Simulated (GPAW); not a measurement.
**Collinear magnetic orders of Fe2 on Ru4 0001 with GPAW**

Does Fe2 on Ru4 0001 prefer parallel or opposed moments, or none?

Calculated with GPAW 26.7.0; PBE; plane waves with GPAW's PAW setups, scalar-relativistic.

## (1) Starting point

The cell holds 6 atoms: 4 Ru and 2 Fe. Cell: a = 2.706 Å, b = 2.706 Å, c = 22.297 Å, α = 90.0°, β = 90.0°, γ = 120.0°. ideal sites on the substrate's mesh, layer spacings from atomic volumes, unrelaxed, 12 A of vacuum. Vacuum lies along c.

As a file:

```
Ru Fe
1.0
     2.70600    0.00000    0.00000
    -1.35300    2.34347    0.00000
     0.00000    0.00000   22.29738
Ru Fe
4 2
Direct
  0.00000 0.00000 0.26909
  0.33333 0.66667 0.36527
  0.00000 0.00000 0.46146
  0.33333 0.66667 0.55764
  0.00000 0.00000 0.64746
  0.33333 0.66667 0.73091
```

## (2) Start 1: ferro ++

The parallel start comes first: it fits the smallest cell, keeps the most symmetry and shows whether parallel moments form.

Contents of order1.py:

```python
import json
import numpy as np
from ase import Atoms
from ase.parallel import paropen, parprint
from gpaw import GPAW

atoms = Atoms(['Ru', 'Ru', 'Ru', 'Ru', 'Fe', 'Fe'],
    cell=[[2.706, 0.0, 0.0],
         [-1.353, 2.343465, 0.0],
         [0.0, 0.0, 22.297385]],
    scaled_positions=[[0.0, 0.0, 0.26909],
         [0.333333, 0.666667, 0.365273],
         [0.0, 0.0, 0.461456],
         [0.333333, 0.666667, 0.557639],
         [0.0, 0.0, 0.647457],
         [0.333333, 0.666667, 0.73091]],
    pbc=True,
    magmoms=[0.0, 0.0, 0.0, 0.0, 2.6, 2.6])
atoms.calc = GPAW(mode={'name': 'pw', 'ecut': 450},
    xc='PBE',
    kpts={'size': (18, 18, 1), 'gamma': True},
    occupations={'name': 'fermi-dirac', 'width': 0.05},
    convergence={'density': 1e-05, 'energy': 1e-05},
    maxiter=200,
    mixer={'name': 'pulay', 'beta': 0.03, 'nmaxold': 8, 'weight': 100},
    symmetry={'tolerance': 1e-4},
    txt='order1.txt')
e = atoms.get_potential_energy(force_consistent=True)
res = {'free_energy': e, 'energy_sigma0': atoms.get_potential_energy(), 'fermi_energy': atoms.calc.get_fermi_level()}
res['moments'] = atoms.get_magnetic_moments().tolist()
res['total'] = atoms.get_magnetic_moment()
parprint('site moments (muB):', np.round(res['moments'], 3))
parprint(f"total moment: {res['total']:.3f} muB")
parprint(f'free energy: {e:.6f} eV')
atoms.calc.write('order1.gpw')
with paropen('results.json', 'w') as f:
    json.dump(res, f)
```

Command:

```console
OMP_NUM_THREADS=1 mpirun -n 4 gpaw python order1.py > order1.log
```

Numbers of over 12 decimals in the logs are rounded to 6 here.

Log:

```text
site moments (muB): [-1.000e-03  2.200e-02 -5.700e-02 -1.250e-01  2.244e+00  2.743e+00]
total moment: 4.933 muB
free energy: -53.293335 eV

--- order1.txt ---
Input parameters:
  mode=PW(ecut=450),
  convergence={'density': 1e-05, 'energy': 1e-05},
  kpts=MonkhorstPack(size=(18, 18, 1), gamma=True),
  maxiter=200,
  mixer=Pulay(name='pulay', nmaxold=8, beta=0.03, weight=100, sigma=0.015, g_ss=None),
  occupations=Occupations(name='fermi-dirac', width=0.05),
  symmetry=Symmetry(tolerance=0.0001),
  xc=XC(name='PBE')

Diagonalizing LCAO Hamiltonian
Converting LCAO to pw mode

        Fe

       Fe
        Ru

       Ru

        Ru

       Ru

Atoms  # Å, Bohr magnetons
|   | symbol |         x |        y |         z |    initial magnetic moments |
|---|--------|-----------|----------|-----------|-----------------------------|
| 0 |     Ru |  0.000000 | 0.000000 |  6.000003 | ( 0.0000,  0.0000,  0.0000) |
| 1 |     Ru | -0.000001 | 1.562311 |  8.144633 | ( 0.0000,  0.0000,  0.0000) |
| 2 |     Ru |  0.000000 | 0.000000 | 10.289262 | ( 0.0000,  0.0000,  0.0000) |
| 3 |     Ru | -0.000001 | 1.562311 | 12.433891 | ( 0.0000,  0.0000,  0.0000) |
| 4 |     Fe |  0.000000 | 0.000000 | 14.436598 | ( 0.0000,  0.0000,  2.6000) |
| 5 |     Fe | -0.000001 | 1.562311 | 16.297382 | ( 0.0000,  0.0000,  2.6000) |

Unit cell  # Å
| periodic |         x |        y |         z |   lengths |     angles |
|----------|-----------|----------|-----------|-----------|------------|
|      yes |  2.706000 | 0.000000 |  0.000000 |  2.706000 |  90.000000 |
|      yes | -1.353000 | 2.343465 |  0.000000 |  2.706000 |  90.000000 |
|      yes |  0.000000 | 0.000000 | 22.297385 | 22.297385 | 119.999997 |

Number of symmetries: 6

BZ-sampling:
  Number of BZ points: 324
  Number of IBZ points: 37

  Monkhorst-Pack size: [18, 18, 1]
  Monkhorst-Pack shift: [0.027778, 0.027778, 0.0]

K-points  # in reciprocal-cell coordinates
|     |                                coordinates |     weight |
|-----|--------------------------------------------|------------|
|   0 | ( -0.00000000,  -0.00000000,   0.00000000) | 0.00308642 |
|   1 | (  0.05555556,  -0.00000000,   0.00000000) | 0.01851852 |
|   2 | (  0.11111111,  -0.05555556,   0.00000000) | 0.01851852 |
|   3 | (  0.11111111,  -0.00000000,   0.00000000) | 0.01851852 |
|   4 | (  0.16666667,  -0.05555556,   0.00000000) | 0.03703704 |
|   5 | (  0.16666667,  -0.00000000,   0.00000000) | 0.01851852 |
|   6 | (  0.22222222,  -0.11111111,   0.00000000) | 0.01851852 |
|   7 | (  0.22222222,  -0.05555556,   0.00000000) | 0.03703704 |
|   8 | (  0.22222222,  -0.00000000,   0.00000000) | 0.01851852 |
|   9 | (  0.27777778,  -0.11111111,   0.00000000) | 0.03703704 |
| ... |                                            |            |
|  36 | (  0.50000000,   0.50000000,   0.00000000) | 0.00925926 |

Plane wave coefficients: 3101
Cutoff: 450.000000 eV

Spin-components: 2 (collinear spins)
Bands:           56
Projectors:      36
Spin-degeneracy: 1
Datatype:        complex128

Parallelization:
  kpt:    4
  domain: 1
  band:   1

Density:
  Valence electrons: 80.0
  Components: 2
  Grid points: [ 14  14 112]
  Charge: 0.0  # |e|

Potential:
  Grid points: [ 14  14 112]

species:
  Ru:
    name:    Ruthenium
    Z:       44.0
    valence: 16
    core:    28
    charge:  0.0  # [|e|]
    compensation charges:
      type: gauss
      rc: 0.39  # [Å]
      lmax: 2
    cutoffs:
      filter: 2.16  # [Å]
      core: 1.30  # [Å]
    projectors
    | kind |    occ | energy [eV] | rcut [Å] |
    |------|--------|-------------|----------|
    |   4s |  2.000 |     -76.316 |    1.281 |
    |   5s |  1.000 |      -4.236 |    1.281 |
    |   4p |  6.000 |     -46.423 |    1.286 |
    |   5p |  0.000 |      -0.913 |    1.286 |
    |   4d |  7.000 |      -5.203 |    1.254 |
    |    d |        |      22.008 |    1.254 |

    Using partial waves for Ru as LCAO basis

  Fe:
    name:    Iron
    Z:       26.0
    valence: 8
    core:    18
    charge:  0.0  # [|e|]
    compensation charges:
      type: gauss
      rc: 0.33  # [Å]
      lmax: 2
    cutoffs:
      filter: 2.06  # [Å]
      core: 2.67  # [Å]
    projectors
    | kind |    occ | energy [eV] | rcut [Å] |
    |------|--------|-------------|----------|
    |   4s |  2.000 |      -5.291 |    1.164 |
    |   4p |  0.000 |      -1.326 |    1.058 |
    |   3d |  6.000 |      -7.505 |    1.058 |
    |    s |        |      21.920 |    1.164 |
    |    p |        |      25.885 |    1.058 |
    |    d |        |      19.706 |    1.058 |

    Using partial waves for Fe as LCAO basis

Reference energy: -562219.409131  # eV

eigensolver:
  PPCG
  Converge bands: occupied
  niter=2

density mixing:
  Pulay-Mixer
  Linear mixing parameters: 0.03
  Old densities: 8
  Fourier metric: weight=100, sigma=0.015

occupation numbers:
  Fermi-Dirac:
    width: 0.0500  # eV

poisson solver:
  ecut: 3600.000000  # eV

xc functional:
  name: PBE with 2 nearest neighbor stencil

convergence criteria:
- Maximum integral of absolute [dens]ity change: 1e-05 electrons / valence electron
- Maximum [total energy] change in last 3 cyles: 1e-05 eV / valence electron
- Maximum integral of absolute [eigenst]ate change: 4e-08 eV^2 / valence electron
maximum number of iterations: 200

SCF iterations
|iter     |      energy | eigst |  dens |  magmom |
|---------|-------------|-------|-------|---------|
|iter:   1|       0s |  -65.411168 | +0.26 |       |  +5.2078|
|iter:   2|       5s | -141.048138 | -0.34 | -0.66 |  +5.0918|
|iter:   3|      10s |  -56.857798 | -0.75 | -0.44 |  +5.0615|
|iter:   4|      15s |  -56.837584 | -2.65 | -1.00 |  +5.0615|
|iter:   5|      20s |  -56.075511 | -2.63 | -1.00 |  +5.0497|
|iter:   6|      25s |  -55.218508 | -2.45 | -1.07 |  +5.0296|
|iter:   7|      30s |  -54.505957 | -1.44 | -1.13 |  +4.9701|
|iter:   8|      35s |  -53.959548 | -2.11 | -1.17 |  +4.9356|
|iter:   9|      40s |  -53.773734 | -1.74 | -1.24 |  +4.9138|
|iter:  10|      45s |  -53.247660 | -2.28 | -1.30 |  +4.8701|
[... 34 iterations left out ...]
|iter:  45|     200s |  -53.263649c| -7.80c| -4.35 |  +4.9320|
|iter:  46|     203s |  -53.263647c| -7.82c| -4.38 |  +4.9319|
|iter:  47|     205s |  -53.263645c| -7.91c| -4.42 |  +4.9321|
|iter:  48|     207s |  -53.263644c| -8.08c| -4.51 |  +4.9322|
|iter:  49|     210s |  -53.263641c| -7.70c| -4.59 |  +4.9325|
|iter:  50|     212s |  -53.263640c| -8.20c| -4.83 |  +4.9326|
|iter:  51|     214s |  -53.263640c| -8.70c| -4.86 |  +4.9326|
|iter:  52|     217s |  -53.263640c| -8.90c| -4.90 |  +4.9327|
|iter:  53|     219s |  -53.263639c| -8.96c| -4.96 |  +4.9328|
|iter:  54|     221s |  -53.263638c| -8.76c| -5.03c|  +4.9329|

Converged in 54 steps
Energy contributions relative to reference atoms: (reference = -562219.409131)

Energy contributions:
  Kinetic:           2.836527
  Coulomb:         -15.148089
  Zero:             -0.494709
  External:          0.000000
  Xc:              -40.427671
  Entropy:          -0.059393
  Spinorbit:         0.000000
  ----------------------------
  Free energy:     -53.293335
  Extrapolated:    -53.263638

dipole moment: (-21.336907, -17.162541, 0.068558)  # |e|*Ang

Total magnetic moment: (0.000000, 0.000000, 4.932907)

Local magnetic moments
|        x |        y |         z |
|----------|----------|-----------|
| 0.000000 | 0.000000 | -0.001018 |  # Ru   0
| 0.000000 | 0.000000 |  0.022376 |  # Ru   1
| 0.000000 | 0.000000 | -0.057321 |  # Ru   2
| 0.000000 | 0.000000 | -0.125091 |  # Ru   3
| 0.000000 | 0.000000 |  2.244309 |  # Fe   4
| 0.000000 | 0.000000 |  2.743272 |  # Fe   5

Fermi level: 4.810
Eigenvalues  # (at kpt = [-0.000, -0.000, 0.000])
| band index |      eig [eV] | occ [0-1] |      eig [eV] | occ [0-1] |
|------------|---------------|-----------|---------------|-----------|
|          0 |       -68.374 |     1.000 |       -68.367 |     1.000 |
|        ... |               |           |               |           |
|         35 |         2.683 |     1.000 |         4.298 |     1.000 |
|         36 |         2.870 |     1.000 |         4.298 |     1.000 |
|         37 |         2.870 |     1.000 |         4.464 |     0.999 |
|         38 |         3.103 |     1.000 |         4.557 |     0.994 |
|         39 |         3.103 |     1.000 |         4.557 |     0.994 |
|         40 |         3.748 |     1.000 |         4.981 |     0.032 |
|         41 |         3.854 |     1.000 |         4.981 |     0.032 |
|         42 |         3.854 |     1.000 |         5.058 |     0.007 |
|         43 |         4.234 |     1.000 |         5.429 |     0.000 |
|         44 |         4.234 |     1.000 |         5.538 |     0.000 |
|         45 |         5.037 |     0.011 |         5.538 |     0.000 |
|         46 |         5.037 |     0.011 |         5.900 |     0.000 |
|         47 |         5.168 |     0.001 |         5.900 |     0.000 |
|         48 |         5.708 |     0.000 |         6.028 |     0.000 |
|         49 |         5.708 |     0.000 |         6.224 |     0.000 |
|        ... |               |           |               |           |
|         55 |        11.809 |     0.000 |        11.967 |     0.000 |

No gap
No difference between direct/indirect transitions
```

It took 3.9 min on 4 MPI ranks of Arm Neoverse V2, shared host; peak memory 1.1 GiB; 15 min of CPU time.

Spin moment in the augmentation sphere by atom:

| atom | spin moment in the augmentation sphere (μB) |
| --- | --- |
| Ru1 | 0.00 |
| Ru2 | 0.02 |
| Ru3 | -0.06 |
| Ru4 | -0.13 |
| Fe5 | 2.24 |
| Fe6 | 2.74 |

Numbers from this step:

```
magnetization : 4.933 μB
final state   : ferromagnetic
```

After 54 cycles the largest moment stands at 2.74 μB.

## (3) Run 2 (antiferro +-)

Another pattern of signs weighs the neighbour shells otherwise.

order2.py is the script of step 2 with these lines changed:

```diff
@@ -17,3 +17,3 @@
     pbc=True,
-    magmoms=[0.0, 0.0, 0.0, 0.0, 2.6, 2.6])
+    magmoms=[0.0, 0.0, 0.0, 0.0, 2.6, -2.6])
 atoms.calc = GPAW(mode={'name': 'pw', 'ecut': 450},
@@ -26,3 +26,3 @@
     symmetry={'tolerance': 1e-4},
-    txt='order1.txt')
+    txt='order2.txt')
 e = atoms.get_potential_energy(force_consistent=True)
@@ -34,3 +34,3 @@
 parprint(f'free energy: {e:.6f} eV')
-atoms.calc.write('order1.gpw')
+atoms.calc.write('order2.gpw')
 with paropen('results.json', 'w') as f:
```

Command:

```console
OMP_NUM_THREADS=1 mpirun -n 4 gpaw python order2.py > order2.log
```

Log:

```text
site moments (muB): [ 0.063  0.031 -0.043 -0.024  1.11  -2.549]
total moment: -1.430 muB
free energy: -53.175480 eV

--- order2.txt ---
Input parameters:
  mode=PW(ecut=450),
  convergence={'density': 1e-05, 'energy': 1e-05},
  kpts=MonkhorstPack(size=(18, 18, 1), gamma=True),
  maxiter=200,
  mixer=Pulay(name='pulay', nmaxold=8, beta=0.03, weight=100, sigma=0.015, g_ss=None),
  occupations=Occupations(name='fermi-dirac', width=0.05),
  symmetry=Symmetry(tolerance=0.0001),
  xc=XC(name='PBE')

Diagonalizing LCAO Hamiltonian
Converting LCAO to pw mode

        Fe

       Fe
        Ru

       Ru

        Ru

       Ru

Atoms  # Å, Bohr magnetons
|   | symbol |         x |        y |         z |    initial magnetic moments |
|---|--------|-----------|----------|-----------|-----------------------------|
| 0 |     Ru |  0.000000 | 0.000000 |  6.000003 | ( 0.0000,  0.0000,  0.0000) |
| 1 |     Ru | -0.000001 | 1.562311 |  8.144633 | ( 0.0000,  0.0000,  0.0000) |
| 2 |     Ru |  0.000000 | 0.000000 | 10.289262 | ( 0.0000,  0.0000,  0.0000) |
| 3 |     Ru | -0.000001 | 1.562311 | 12.433891 | ( 0.0000,  0.0000,  0.0000) |
| 4 |     Fe |  0.000000 | 0.000000 | 14.436598 | ( 0.0000,  0.0000,  2.6000) |
| 5 |     Fe | -0.000001 | 1.562311 | 16.297382 | ( 0.0000,  0.0000, -2.6000) |

Unit cell  # Å
| periodic |         x |        y |         z |   lengths |     angles |
|----------|-----------|----------|-----------|-----------|------------|
|      yes |  2.706000 | 0.000000 |  0.000000 |  2.706000 |  90.000000 |
|      yes | -1.353000 | 2.343465 |  0.000000 |  2.706000 |  90.000000 |
|      yes |  0.000000 | 0.000000 | 22.297385 | 22.297385 | 119.999997 |

Number of symmetries: 6

BZ-sampling:
  Number of BZ points: 324
  Number of IBZ points: 37

  Monkhorst-Pack size: [18, 18, 1]
  Monkhorst-Pack shift: [0.027778, 0.027778, 0.0]

Plane wave coefficients: 3101
Cutoff: 450.000000 eV

Spin-components: 2 (collinear spins)
Bands:           52
Projectors:      36
Spin-degeneracy: 1
Datatype:        complex128

Parallelization:
  kpt:    4
  domain: 1
  band:   1

Density:
  Valence electrons: 80.0
  Components: 2
  Grid points: [ 14  14 112]
  Charge: 0.0  # |e|

Potential:
  Grid points: [ 14  14 112]

[... setups left out ...]
Reference energy: -562219.409131  # eV

eigensolver:
  PPCG
  Converge bands: occupied
  niter=2

density mixing:
  Pulay-Mixer
  Linear mixing parameters: 0.03
  Old densities: 8
  Fourier metric: weight=100, sigma=0.015

occupation numbers:
  Fermi-Dirac:
    width: 0.0500  # eV

poisson solver:
  ecut: 3600.000000  # eV

xc functional:
  name: PBE with 2 nearest neighbor stencil

convergence criteria:
- Maximum integral of absolute [dens]ity change: 1e-05 electrons / valence electron
- Maximum [total energy] change in last 3 cyles: 1e-05 eV / valence electron
- Maximum integral of absolute [eigenst]ate change: 4e-08 eV^2 / valence electron
maximum number of iterations: 200

SCF iterations
|iter     |      energy | eigst |  dens |  magmom |
|---------|-------------|-------|-------|---------|
|iter:   1|       0s |  -65.494387 | +0.28 |       |  +0.0000|
|iter:   2|       5s | -144.911937 | +0.39 | -0.65 |  +0.0064|
|iter:   3|       9s |  -57.120624 | -0.56 | -0.44 |  +0.0172|
|iter:   4|      14s |  -56.898301 | -2.15 | -0.99 |  +0.0157|
|iter:   5|      18s |  -55.522772 | -2.24 | -1.01 |  -0.0164|
|iter:   6|      23s |  -54.058824 | -1.47 | -1.09 |  -0.1121|
|iter:   7|      27s |  -53.832541 | -2.10 | -1.20 |  -0.1385|
|iter:   8|      32s |  -53.315109 | -1.60 | -1.29 |  -0.2285|
|iter:   9|      36s |  -53.153288 | -2.44 | -1.44 |  -0.2468|
|iter:  10|      41s |  -53.115404 | -2.60 | -1.58 |  -0.2761|
[... 56 iterations left out ...]
|iter:  67|     283s |  -53.142864c| -8.17c| -4.34 |  -1.4295|
|iter:  68|     285s |  -53.142864c| -8.05c| -4.38 |  -1.4295|
|iter:  69|     290s |  -53.142866c| -7.49c| -4.44 |  -1.4289|
|iter:  70|     292s |  -53.142866c| -7.78c| -4.59 |  -1.4289|
|iter:  71|     294s |  -53.142866c| -7.89c| -4.69 |  -1.4294|
|iter:  72|     296s |  -53.142865c| -8.55c| -4.77 |  -1.4294|
|iter:  73|     298s |  -53.142864c| -8.40c| -4.79 |  -1.4297|
|iter:  74|     300s |  -53.142864c| -8.71c| -4.86 |  -1.4297|
|iter:  75|     302s |  -53.142863c| -8.31c| -4.90 |  -1.4300|
|iter:  76|     305s |  -53.142863c| -8.66c| -5.00c|  -1.4302|

Converged in 76 steps
Energy contributions relative to reference atoms: (reference = -562219.409131)

Energy contributions:
  Kinetic:          -9.161452
  Coulomb:          -5.454648
  Zero:             -0.469684
  External:          0.000000
  Xc:              -38.024462
  Entropy:          -0.065234
  Spinorbit:         0.000000
  ----------------------------
  Free energy:     -53.175480
  Extrapolated:    -53.142863

dipole moment: (-21.380166, -17.162109, 0.049716)  # |e|*Ang

Total magnetic moment: (0.000000, 0.000000, -1.430170)

Local magnetic moments
|        x |        y |         z |
|----------|----------|-----------|
| 0.000000 | 0.000000 |  0.062942 |  # Ru   0
| 0.000000 | 0.000000 |  0.030638 |  # Ru   1
| 0.000000 | 0.000000 | -0.043008 |  # Ru   2
| 0.000000 | 0.000000 | -0.024458 |  # Ru   3
| 0.000000 | 0.000000 |  1.109640 |  # Fe   4
| 0.000000 | 0.000000 | -2.549156 |  # Fe   5

Fermi level: 4.756
Eigenvalues  # (at kpt = [-0.000, -0.000, 0.000])
| band index |      eig [eV] | occ [0-1] |      eig [eV] | occ [0-1] |
|------------|---------------|-----------|---------------|-----------|
|          0 |       -68.469 |     1.000 |       -68.452 |     1.000 |
|        ... |               |           |               |           |
|         34 |         2.897 |     1.000 |         2.779 |     1.000 |
|         35 |         3.385 |     1.000 |         2.989 |     1.000 |
|         36 |         3.385 |     1.000 |         2.989 |     1.000 |
|         37 |         3.803 |     1.000 |         3.357 |     1.000 |
|         38 |         4.015 |     1.000 |         3.608 |     1.000 |
|         39 |         4.015 |     1.000 |         3.608 |     1.000 |
|         40 |         4.743 |     0.562 |         4.118 |     1.000 |
|         41 |         4.825 |     0.202 |         4.170 |     1.000 |
|         42 |         4.825 |     0.201 |         4.170 |     1.000 |
|         43 |         5.231 |     0.000 |         4.859 |     0.112 |
|         44 |         5.240 |     0.000 |         4.859 |     0.112 |
|         45 |         5.240 |     0.000 |         5.218 |     0.000 |
|         46 |         5.652 |     0.000 |         5.386 |     0.000 |
|         47 |         5.652 |     0.000 |         5.386 |     0.000 |
|         48 |         5.854 |     0.000 |         5.773 |     0.000 |
|         49 |         5.854 |     0.000 |         5.773 |     0.000 |
|        ... |               |           |               |           |
|         51 |         5.994 |     0.000 |         5.903 |     0.000 |

No gap
No difference between direct/indirect transitions
```

The job ended after 5.2 min (4 MPI ranks; peak memory 1 GiB; 21 min of CPU time).

Spin moment in the augmentation sphere by atom:

| atom | spin moment in the augmentation sphere (μB) |
| --- | --- |
| Ru1 | 0.06 |
| Ru2 | 0.03 |
| Ru3 | -0.04 |
| Ru4 | -0.02 |
| Fe5 | 1.11 |
| Fe6 | -2.55 |

This step gave:

| Quantity | Value |
| --- | --- |
| magnetization | -1.430 μB |
| final state | ferrimagnetic |

It lies 58.9 meV a seeded atom over the first start, and its largest moment is 2.55 μB against 2.74 μB.

## (4) Ranking

These are free energies at a smearing of 0.05 eV, so its entropy term is in the differences. They are divided by the number of seeded atoms, so that cells of unlike size compare.

Orders:

| start | final state | typed order kept | energy over the lowest (meV a seeded atom) | largest site moment (μB) | net moment (μB a primitive cell) | mesh matched | CPU time (s) |
| --- | --- | --- | --- | --- | --- | --- | --- |
| ferro ++ | ferromagnetic | yes | 0 | 2.743 | 4.933 | yes | 924.7 |
| antiferro +- | ferrimagnetic | yes | 58.93 | 2.549 | 1.43 | yes | 1257 |

## (5) Outcome

```json
{"lowest state found": "ferromagnetic (typed ferro ++)", "largest site moment": "2.74 μB", "next state": "ferrimagnetic, 58.9 meV a seeded atom higher"}
```

The lowest state found is ferromagnetic, reached from the start ferro ++, with moments up to 2.74 μB. The next state costs 59 meV a seeded atom. This is the lowest of 2 finished starts, no proof of the ground state.

[Logs and program files are shortened in this print: banners, set-up blocks, solver, clock and traceback lines can be left out without a mark of their own.]

[Logs are printed without paths, hosts, clocks, repeated set-up lines and the standing remarks that a program may print on its own settings, such as how far it seeks lower states.]

[Hosts, paths, dates, database ids (printed as entryN), source tags and the programs' standing remarks are cut or masked in the printed files.]

[Where a cell is said to come from a database of computed structures, the database is the Materials Project.]
